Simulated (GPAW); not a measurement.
Entries from a set of simulations; values are calculated unless marked as measured.

### Screening of a field by Nb2NS2 MXene monolayer

The cell holds 5 atoms: 2 S, 2 Nb and 1 N. Cell: a = 3.280 Å, b = 3.280 Å, c = 19.512 Å, α = 90.0°, β = 90.0°, γ = 120.0°. Vacuum lies along c.

```yaml
method: GPAW, PAW setups; slab in vacuum (and 2 further levels or steps)
program: GPAW 26.7.0
settings_of_one_run: mode pw, cutoff 500 eV, PBE, k mesh (12, 12), fermi-dirac smearing, smearing width 0.05 eV, nbands 160, dipole on, probe 4.8 Å, vac 7 Å
cost: 9 runs, 44 min in all on 1 thread of Arm Neoverse V2, shared host (the runs of this entry)
notes: The cell holds an odd number of electrons, so without spin polarisation it must come out metallic and without a moment, whatever its true state. The layer’s cell and atoms come from the relaxation; spin-orbit coupling and temperature are left out.
work_function_upper_and_lower_face: 5.412 and 5.405 eV
dipole_along_the_normal: -3.0e-4 e Å
induced_dipole_per_field: 0.382 e Å per V/Å
out_of_plane_polarisability_per_area_alpha_eps_0_a: 7.41 Å
```

The field induces 0.382 e Å per V/Å, a polarisable thickness α/(ε0 A) of 7.41 Å beside 5.51 Å between the outermost nuclei. A perfect conductor would give the distance between its two image planes; a dielectric of thickness t gives t(1 - 1/ε). The induced dipole is linear in the field over this range.

[Logs are printed without paths, hosts, clocks, repeated set-up lines and the standing remarks that a program may print on its own settings, such as how far it seeks lower states.]

[Hosts, paths, dates, database ids (printed as entryN), source tags and the programs' standing remarks are cut or masked in the printed files.]
